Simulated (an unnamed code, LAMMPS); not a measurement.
# Molecular dynamics of a frame of liquid (Na,Cs)(F,Cl) from 1200 K, run at 300 K (84 atoms), part 2 of 2

Wanted: a short trajectory of a frame of liquid (Na,Cs)(F,Cl) from 1200 K, run at 300 K (84 atoms) with its pair distributions.

unnamed code; Kohn-Sham DFT, RPBE, PAW (set soft_2), plane waves.

The cell: 18 Na, 24 Cs, 24 F and 18 Cl. The network of bonds at the start is that of the classical potential that made the cell. The cell was made at 1200 K but the dynamics is set to 300 K: the trajectory isn't one at 1200 K. The ion parameters were fitted for water, not for melts. The Brillouin zone is sampled at Γ only, in a cell whose shortest periodic width is 15 Å.

So far. Step 3 (Dynamics started at 300 K): Over the second half of 68 fs the temperature averages 598 K with swings of 24 K r.m.s. The conserved energy stays within 0.011 meV/atom, peak to peak. From first frame to last F has the largest mean square displacement, 0.22 Å² at the end; the farthest move is 0.88 Å. The mean temperature of 598 K lies well off the 300 K of the input, so the thermostat hasn't yet brought the run to equilibrium. The run spans 0.07 ps, too short for its means to be equilibrium values.

### Step 4. Distances and neighbours late in the run

The g(r) is a mean over the second half.

Density 2.54 g/cm³, 36.59 Å³ an atom.

Mean of 19 frames. Pair distribution functions g(r), in bins of 0.2 Å:

```tsv
r (Å)	total	Cs-Cs	Cs-F	Cs-Cl	Cs-Na	F-F	F-Cl
1.90	0.10	0.00	0.00	0.00	0.00	0.00	0.00
2.10	0.55	0.00	0.00	0.00	0.00	0.00	0.00
2.30	1.25	0.00	0.00	0.00	0.00	0.00	0.00
2.50	0.54	0.00	0.19	0.00	0.00	0.00	0.00
2.70	0.89	0.00	1.50	0.00	0.00	0.00	0.00
2.90	0.98	0.00	3.73	0.08	0.00	0.08	0.00
3.10	1.21	0.00	3.45	2.34	0.00	0.37	0.34
3.30	1.68	0.00	2.96	5.34	0.90	1.17	0.62
3.50	0.95	0.46	0.63	3.38	0.19	1.36	0.74
3.70	1.03	1.53	0.22	1.73	1.33	1.16	1.59
3.90	1.03	0.75	0.55	0.65	1.51	2.29	3.01
4.10	0.96	0.79	0.11	0.74	1.94	1.93	1.89
4.30	1.19	1.15	0.16	0.82	1.95	1.75	1.80
4.50	1.10	2.31	0.71	0.46	1.20	1.60	0.89
4.70	1.03	1.69	0.82	0.17	1.67	1.40	1.26
4.90	0.82	1.41	0.75	0.37	1.04	0.36	0.77
5.10	0.92	0.82	0.84	0.80	1.17	0.75	0.99
5.30	1.08	1.47	1.15	0.62	1.24	0.69	1.38
5.50	0.93	0.63	1.38	0.45	1.06	0.10	1.21
5.70	1.05	1.75	1.08	0.76	0.98	0.67	0.70
5.90	1.06	1.00	1.02	1.12	0.87	1.11	0.96
6.10	0.89	0.62	0.79	1.10	0.56	1.25	0.76
6.30	0.97	0.57	1.32	0.82	0.72	0.99	0.67
6.50	1.11	0.93	1.64	1.09	0.53	0.79	0.84
6.70	1.04	0.39	1.46	1.02	0.91	0.81	0.82
6.90	0.95	0.97	0.97	1.16	0.90	0.65	1.03
7.10	0.87	0.55	0.65	1.21	1.17	0.93	1.33
```

### Step 5. Single point at the last frame

The last frame is solved again with fuller output, to read the electronic structure of a thermally displaced geometry.

The input, input.yaml:

```yaml
crystal:
  lattice:
    - [14.5393, 0.0, 0.0]
    - [0.0, 14.5393, 0.0]
    - [0.0, 0.0, 14.5393]
  atoms:
    - { symbol: Na, position: [0.14621, 0.21134, 0.35091] }
    - { symbol: Na, position: [0.55394, 0.35031, 0.44931] }
    - { symbol: Na, position: [0.54929, 0.89039, 0.59007] }
    - { symbol: Na, position: [0.58636, 0.65697, 0.81392] }
    - { symbol: Na, position: [0.37217, 0.1914, 0.30699] }
    - { symbol: Na, position: [0.01182, 0.34427, 0.55928] }
    - { symbol: Na, position: [0.30424, 0.47197, 0.36699] }
    - { symbol: Na, position: [0.89171, 0.20311, 0.851] }
    - { symbol: Na, position: [0.05456, 0.34412, 0.15458] }
    - { symbol: Na, position: [0.11946, 0.81248, 0.96755] }
    - { symbol: Na, position: [0.28996, 0.66641, 0.84775] }
    - { symbol: Na, position: [0.0869, 0.09812, 0.02577] }
    - { symbol: Na, position: [0.45334, 0.71247, 0.49145] }
    - { symbol: Na, position: [0.02227, 0.12981, 0.55563] }
    - { symbol: Na, position: [0.15517, 0.7332, 0.65004] }
    - { symbol: Na, position: [0.80406, 0.21535, 0.55843] }
    - { symbol: Na, position: [0.25087, 0.31401, 0.51634] }
    - { symbol: Na, position: [0.23362, 0.66488, 0.13907] }
    - { symbol: Cs, position: [0.2941, 0.38148, 0.15927] }
    - { symbol: Cs, position: [0.54935, 0.58276, 0.18747] }
    - { symbol: Cs, position: [0.00739, 0.9407, 0.81703] }
    - { symbol: Cs, position: [0.17234, 0.27865, 0.83375] }
    - { symbol: Cs, position: [0.84703, 0.84644, 0.49254] }
    - { symbol: Cs, position: [0.25226, 0.98278, 0.76398] }
    - { symbol: Cs, position: [0.65844, 0.90429, 0.09394] }
    - { symbol: Cs, position: [0.31407, 0.87454, 0.27626] }
    - { symbol: Cs, position: [0.07084, 0.54552, 0.93688] }
    - { symbol: Cs, position: [0.70854, 0.54673, 0.46138] }
    - { symbol: Cs, position: [0.51265, 0.16736, 0.68375] }
    - { symbol: Cs, position: [0.73725, 0.40556, 0.96673] }
    - { symbol: Cs, position: [0.82333, 0.42751, 0.24937] }
    - { symbol: Cs, position: [0.07248, 0.58427, 0.31898] }
    - { symbol: Cs, position: [0.58291, 0.99847, 0.36184] }
    - { symbol: Cs, position: [0.43517, 0.45418, 0.6941] }
    - { symbol: Cs, position: [0.34193, 0.98362, 0.05833] }
    - { symbol: Cs, position: [0.80496, 0.70706, 0.77267] }
    - { symbol: Cs, position: [0.8825, 0.71808, 0.15203] }
    - { symbol: Cs, position: [0.06415, 0.91684, 0.34464] }
    - { symbol: Cs, position: [0.88419, 0.14968, 0.25338] }
    - { symbol: Cs, position: [0.45441, 0.86271, 0.85376] }
    - { symbol: Cs, position: [0.52862, 0.16479, 0.08762] }
    - { symbol: Cs, position: [0.3053, 0.99902, 0.52516] }
    - { symbol: F, position: [0.11929, 0.23995, 0.50176] }
    - { symbol: F, position: [0.09525, 0.7581, 0.18561] }
    - { symbol: F, position: [0.10791, 0.47067, 0.14565] }
    - { symbol: F, position: [0.70328, 0.54786, 0.82681] }
    - { symbol: F, position: [0.9177, 0.24327, 0.6194] }
    - { symbol: F, position: [0.2192, 0.69867, 0.99272] }
    - { symbol: F, position: [0.28535, 0.31243, 0.34822] }
    - { symbol: F, position: [0.49017, 0.84057, 0.45124] }
    - { symbol: F, position: [0.19817, 0.77502, 0.77785] }
    - { symbol: F, position: [0.9504, 0.04732, 0.44383] }
    - { symbol: F, position: [0.28465, 0.56719, 0.25654] }
    - { symbol: F, position: [0.40968, 0.07324, 0.24615] }
    - { symbol: F, position: [0.72024, 0.55722, 0.15457] }
    - { symbol: F, position: [0.43443, 0.64859, 0.7975] }
    - { symbol: F, position: [0.46835, 0.31066, 0.55273] }
    - { symbol: F, position: [0.51014, 0.99126, 0.99495] }
    - { symbol: F, position: [0.09037, 0.20102, 0.18905] }
    - { symbol: F, position: [0.11444, 0.02557, 0.61442] }
    - { symbol: F, position: [0.44962, 0.94613, 0.68805] }
    - { symbol: F, position: [0.72949, 0.35088, 0.45365] }
    - { symbol: F, position: [0.962, 0.09741, 0.94177] }
    - { symbol: F, position: [0.76226, 0.26684, 0.13973] }
    - { symbol: F, position: [0.15659, 0.96351, 0.97009] }
    - { symbol: F, position: [0.23452, 0.05773, 0.35091] }
    - { symbol: Cl, position: [0.8623, 0.63958, 0.35857] }
    - { symbol: Cl, position: [0.19165, 0.49577, 0.54723] }
    - { symbol: Cl, position: [0.42633, 0.75898, 0.106] }
    - { symbol: Cl, position: [0.6084, 0.26415, 0.84195] }
    - { symbol: Cl, position: [0.7989, 0.92167, 0.27245] }
    - { symbol: Cl, position: [0.21522, 0.78685, 0.48557] }
    - { symbol: Cl, position: [0.64754, 0.80822, 0.90044] }
    - { symbol: Cl, position: [0.69179, 0.0264, 0.58611] }
    - { symbol: Cl, position: [0.95235, 0.75056, 0.95089] }
    - { symbol: Cl, position: [0.01289, 0.34378, 0.35342] }
    - { symbol: Cl, position: [0.30518, 0.20731, 0.65575] }
    - { symbol: Cl, position: [0.24741, 0.4862, 0.81561] }
    - { symbol: Cl, position: [0.98063, 0.78357, 0.65671] }
    - { symbol: Cl, position: [0.30143, 0.19936, 0.01389] }
    - { symbol: Cl, position: [0.98849, 0.32241, 0.96746] }
    - { symbol: Cl, position: [0.60415, 0.69703, 0.62903] }
    - { symbol: Cl, position: [0.45341, 0.54224, 0.421] }
    - { symbol: Cl, position: [0.54459, 0.28471, 0.28046] }
kpoints:
  mp_grid: { grid: [1, 1, 1] }
hamiltonian:
  xc: rpbe
scf:
  occupations: { method: fixed }
output:
  forces: true
  stress: true
  populations: true
  dos:
    method: { smearing: { sigma: 0.15 } }
    de: 0.1
    projected: { site_lists: { Cl: [Cl], Cs: [Cs], F: [F], Na: [Na] } }
  eigenvalues: true
  write_density: true
  write_potential: true
  volumetric_format: npy
  elf: true
```

On the command line:

```console
> dft run input.yaml --threads 4 --pin off --max-ram 8192MiB --backend cpu --events-out ev --progress --plain --runs-dir out
```

Numbers of over 12 decimals in the logs are rounded to 6 here.

What it wrote:

```text
[...]
Crystal: 84 atoms, lattice volume = 3073.481 Å³
Basis set: ecut = 420 eV, 60245 PW (Γ), exchange–correlation on 200×200×200 points (8 copies of the dense FFT grid, shifted against one another)
Bands: 420, of which v1, the nominal top of the filled ones, is band 336 counted from 1 (335 counted from 0)
Symmetry: 1 space group operations
[...]
k-points: 1
[...]
SCF iter   1: F=—  HF=-202197.163092 eV  |F-HF|=—  |Δ(HF+E_count)|=         —  Δρ=2.74e-3  dr2=2.84e-1  ethr=1.77e-3  ⟨swp⟩=5.0  Hψ=1457  notcnv=0  defer=82
[...]
SCF iter  10: F=-202197.087295 eV  HF=-202197.087295 eV  |F-HF|=4.19e-8  |Δ(HF+E_count)|=   1.31e-7  Δρ=7.97e-7  dr2=2.73e-8  ethr=1.49e-11  ⟨swp⟩=25.0  Hψ=4221  notcnv=0
SCF 1 converged in 10 iterations: F = -202197.087295 eV  dr2 = 2.73e-8
[...]
WARN: The input density's exchange-correlation potential varies sharply where the density is thin. Do not read a vacuum level from v_tot or v_xc, or from such a field of the output density. On a cell that repeats whose density bears no net charge and no dipole along the vacuum's axis use v_es (v_loc + v_h of the components); [...]
SCF converged after 10 iterations
Free energy (F): -202197.087295 eV
[...]
Internal energy: -202197.087295 eV  (E = F + TS)
E sigma→0 (E₀):  -202197.087295 eV
Fermi energy:    0.833605 eV
[...]
--- Forces (eV/Å), atoms counted from 1 ---
  atom   1  Na     0.04767131    -0.26762604    -0.23560051
  atom   2  Na     0.53459098     0.08404694    -0.42558999
  atom   3  Na     0.17047736    -0.17414347     0.26286303
  atom   4  Na    -0.17864466    -0.58049657    -0.00630552
  atom   5  Na    -0.28936152     0.49170676     0.46630732
  atom   6  Na     0.53579062     0.08088975    -0.63685471
  atom   7  Na    -0.35600799    -0.04326578     0.47996538
  atom   8  Na     0.12184612    -0.12146795     0.52163841
  atom   9  Na    -0.46523972    -1.02373587     0.08585074
  atom  10  Na     0.58512610    -0.25180079     0.38000788
  atom  11  Na     0.06412890    -0.02514830     0.15213077
  atom  12  Na     0.08657904     0.19602192     0.34850110
  atom  13  Na    -0.31558313    -0.81258058     0.33167348
  atom  14  Na     0.26188813    -0.34549370    -0.28617414
[...]
atom  83  Cl     0.88691105     0.11724404     0.20717749
  atom  84  Cl    -0.33786845     0.02758388     0.01711157
  max |Σ_I F_I| component: 2.01e-4 eV/Å
--- Stress (GPa, compression-positive) ---
        1.096385       0.129205      -0.121851
        0.129205       0.358778      -0.015294
       -0.121851      -0.015295       0.806237
  P = ⅓ Tr σ = 0.7538 GPa (7.538 kbar)
--- Band table (eV) ---
[...]
--- Löwdin populations: 84 sites ---
  site symbol       q [e]
     0     Na      8.2118
     1     Na      8.2284
     2     Na      8.2364
[...]
83     Cl      7.7173
  spilling = 0.004598 (of n_electrons = 672.000000)
```

The job ended after 52 s (4 threads of Arm Neoverse V2, shared host; peak memory 3.7 GiB).

The program notes that the exchange-correlation potential is rough where the density is thin.

The run gave:

| Quantity | Value |
| --- | --- |
| free energy | -202197.0873 eV |
| free energy per atom | -2407.1082 eV/atom |
| SCF cycles | 10 |
| pressure | 0.7538 GPa |
| r.m.s. force component | 0.3606 eV/Å |
| longest force | 2.148 eV/Å |
| Fermi energy | 0.8336 eV |
| gap (highest filled to lowest empty level) | 3.03 eV |
| spilling of the projection | 0.004598 |

Length of the force by element:

```tsv
element	coordination	atoms	mean length of the force (eV/Å)	spread	least	most
Cl	all	18	0.447	0.222	0.097	0.918
Cs	all	24	0.421	0.198	0.102	0.960
F	all	24	0.562	0.418	0.145	1.81
Na	all	18	0.652	0.451	0.117	2.15
```

Löwdin charges by element (they lack the spilled electrons, 0.037 e an atom on average):

```tsv
element	coordination	atoms	mean charge (e)	spread	least	most
Cl	all	18	-0.736	0.0181	-0.771	-0.709
Cs	all	24	0.887	0.0177	0.849	0.928
F	all	24	-0.795	0.0083	-0.810	-0.78
Na	all	18	0.786	0.0222	0.755	0.836
```

States in the cell by windows of 1 eV, zero at the Fermi level; the larger projections on atomic orbitals stand beside the total:

```tsv
from (eV)	to (eV)	total	Cs p	F p	Cl p
-10	-9	0.0	0.0	0.0	0.0
-9	-8	5.1	5.0	0.0	0.0
-8	-7	69.5	67.6	0.5	0.7
-7	-6	69.0	67.0	0.7	0.7
-6	-5	0.3	0.3	0.0	0.0
-5	-4	0.0	0.0	0.0	0.0
-4	-3	0.4	0.0	0.4	0.0
-3	-2	27.7	0.1	25.1	1.3
-2	-1	141.7	1.6	71.4	64.2
-1	0	81.1	0.9	41.0	37.5
0	1	1.0	0.0	1.0	0.0
1	2	0.0	0.0	0.0	0.0
2	3	1.0	0.0	0.0	0.0
3	4	4.9	0.0	0.1	0.1
4	5	24.1	0.2	0.4	0.5
```

With fixed occupations the program's Fermi level is the highest filled level; weight inside the gap is the broadening of levels at its edges.

Between -26 and -10 eV lie 240 more states.

The stored curve holds about 636 of the 672 electrons; the rest, give or take the few that broadening carries across the Fermi level, lie in deeper levels below its range.

The levels nearest the highest filled one (over half full), pooled over k-points and spins:

```tsv
level less the highest filled one (eV)	occupation
-0.388	2
-0.322	2
-0.289	2
-0.147	2
-0.137	2
0	2
3.03	0
3.65	0
3.93	0
4.18	0
4.21	0
4.42	0
```

ELF in the bc plane at fractional x = 0.294, with atoms of Na and Cs and F and Cl within 0.2 Å of it. It is the smooth field of the valence electrons, not physical close to the nuclei.

Values, 13 rows by 16 columns, each cell a mean:
```
0.22 0.17 0.75 0.79 0.54 0.07 0.04 0.19 0.15 0.02 0.16 0.27 0.08 0.00 0.08 0.29
0.25 0.05 0.13 0.12 0.08 0.03 0.36 0.75 0.70 0.15 0.41 0.28 0.01 0.01 0.05 0.27
0.84 0.32 0.05 0.07 0.09 0.04 0.48 0.85 0.83 0.25 0.33 0.19 0.12 0.03 0.47 0.84
0.79 0.21 0.59 0.74 0.49 0.06 0.09 0.31 0.33 0.08 0.00 0.03 0.12 0.03 0.49 0.83
0.24 0.17 0.81 0.70 0.79 0.19 0.01 0.03 0.05 0.02 0.00 0.01 0.02 0.01 0.06 0.27
0.72 0.42 0.39 0.63 0.28 0.14 0.08 0.41 0.44 0.15 0.01 0.24 0.45 0.22 0.34 0.77
0.65 0.57 0.02 0.03 0.20 0.31 0.05 0.27 0.22 0.05 0.03 0.50 0.77 0.52 0.32 0.73
0.29 0.20 0.04 0.07 0.38 0.42 0.09 0.33 0.15 0.00 0.01 0.27 0.43 0.23 0.08 0.26
0.42 0.48 0.06 0.10 0.71 0.73 0.22 0.42 0.28 0.32 0.10 0.01 0.25 0.69 0.76 0.26
0.04 0.05 0.01 0.02 0.21 0.34 0.37 0.13 0.65 0.75 0.37 0.02 0.55 0.73 0.62 0.54
0.08 0.01 0.01 0.02 0.37 0.73 0.54 0.57 0.29 0.42 0.11 0.02 0.10 0.48 0.50 0.21
0.77 0.15 0.43 0.54 0.26 0.71 0.73 0.66 0.04 0.01 0.10 0.03 0.07 0.02 0.38 0.81
0.81 0.26 0.81 0.70 0.67 0.15 0.29 0.12 0.00 0.02 0.17 0.21 0.04 0.02 0.55 0.85
```
Columns run along b (14.5 Å), rows up along c (14.5 Å). Atoms in or near the plane, at fractional coordinates: Na at (0.47, 0.37), Na at (0.67, 0.85), Cs at (0.38, 0.16), Cs at (0.00, 0.53), F at (0.31, 0.35), F at (0.57, 0.26), Cl at (0.21, 0.66), Cl at (0.20, 0.01).

Electrostatic potential energy in the bc plane at fractional x = 0.294, with atoms of Na and Cs and F and Cl within 0.2 Å of it. With pseudopotentials it is smooth inside the atoms' cores, unlike the true potential.

Ten even steps from '0' (-26 eV) to '9' (7 eV), each cell a mean:
```
78899962126999999999999999999999999998887
88999999999999999999999999889999999998888
88999999999999999999999987434789999988888
77889999999889999975468985000489999988776
24788999999999999962148987534789999987421
02588999999999999987789999888999999986200
24789998678999999999999999999999999987421
77899961003899999999999999999999999988776
88899950002799999999999999999999999998888
45789986557898999999999999999999999998764
11268999998876789999999999999999999987411
11158999998743688999999999999999999987311
12578999998877788999999999999999999998631
78899999999999998877789999999999999998887
99999999999844798610158999999999998888889
99999998899300288610158999999999875445789
99999988889854798876787679999998741110378
99999998889999888888970007999998730110268
99999999998886322468994248999988863112578
89999999998862111027899999888888887777888
78899999999862111027899998777889999888777
25789999999986322368899998888899999987532
13689962126998888888999999999999999987310
35789820002899999999999999999999999987632
```
Columns run along b (14.5 Å; values clipped at the 3rd and 97th percentile), rows up along c (14.5 Å). Atoms in or near the plane, at fractional coordinates: Na at (0.47, 0.37), Na at (0.67, 0.85), Cs at (0.38, 0.16), Cs at (0.00, 0.53), F at (0.31, 0.35), F at (0.57, 0.26), Cl at (0.21, 0.66), Cl at (0.20, 0.01).

Mean Löwdin charges: Cl -0.74, Cs +0.89, F -0.80, Na +0.79 e (they miss 0.46 % of the electrons, so they add up to more than the cell's charge).

A closer look about Na16, which bears the longest force: 13 atoms, nearest first, numbered in the order of the input, with positions taken from that point.

```tsv
atom	x	y	z	distance (Å)	Löwdin charge (e)	Fx	Fy	Fz (eV/Å)
Na16	0.00	0.00	0.00	0.00	0.84	-1.81	-0.22	-1.14
F47	1.65	0.41	0.89	1.92	-0.79	1.44	0.21	1.08
F62	-1.08	1.97	-1.52	2.72	-0.79	-0.14	-0.11	0.36
Cl74	-1.63	-2.75	0.40	3.22	-0.74	0.00	0.04	-0.26
Na14	3.17	-1.24	-0.04	3.41	0.81	0.26	-0.35	-0.29
Na6	3.02	1.87	0.01	3.56	0.81	0.54	0.08	-0.64
F52	2.13	-2.44	-1.67	3.64	-0.80	-0.10	0.06	-0.09
Na2	-3.64	1.96	-1.59	4.43	0.77	0.53	0.08	-0.43
Na8	1.27	-0.18	4.25	4.44	0.82	0.12	-0.12	0.52
Cl76	3.04	1.87	-2.98	4.65	-0.71	-0.38	0.37	-0.09
Cs29	-4.24	-0.70	1.82	4.66	0.87	0.28	-0.43	-0.34
F43	4.58	0.36	-0.82	4.67	-0.78	-0.15	-0.01	0.36
Cs39	1.17	-0.95	-4.44	4.68	0.89	-0.01	0.09	-0.06
```

### Step 6. Results

| Property | Result |
| --- | --- |
| mean temperature, second half | 598.5 K |
| temperature swing, second half | 24.22 K |
| slope of the conserved energy against time, by least squares | -0.1609 meV/atom/ps |
| free energy per atom | -2407.1082 eV/atom |
| pressure | 0.7538 GPa |
| r.m.s. force component | 0.3606 eV/Å |
| gap (highest filled to lowest empty level) | 3.03 eV |
| wall time of the 2 DFT runs | 18 min |

Over the second half of 68 fs the temperature averages 598 K with swings of 24 K r.m.s. The conserved energy stays within 0.011 meV/atom, peak to peak. The mean temperature of 598 K lies well off the 300 K of the input, so the thermostat hasn't yet brought the run to equilibrium. The run spans 0.07 ps, too short for its means to be equilibrium values. The highest filled and lowest empty levels differ by 3.03 eV (at Γ alone); a semilocal functional tends to put such gaps too low. In a disordered cell it changes from sample to sample and from frame to frame.

Caveats: The pressure of a single frame lacks the kinetic term, about 0.23 GPa here.

[Logs are printed without paths, hosts, clocks, repeated set-up lines and the standing remarks that a program may print on its own settings, such as how far it seeks lower states.]

[Hosts, paths, dates, database ids (printed as entryN), source tags and the programs' standing remarks are cut or masked in the printed files.]
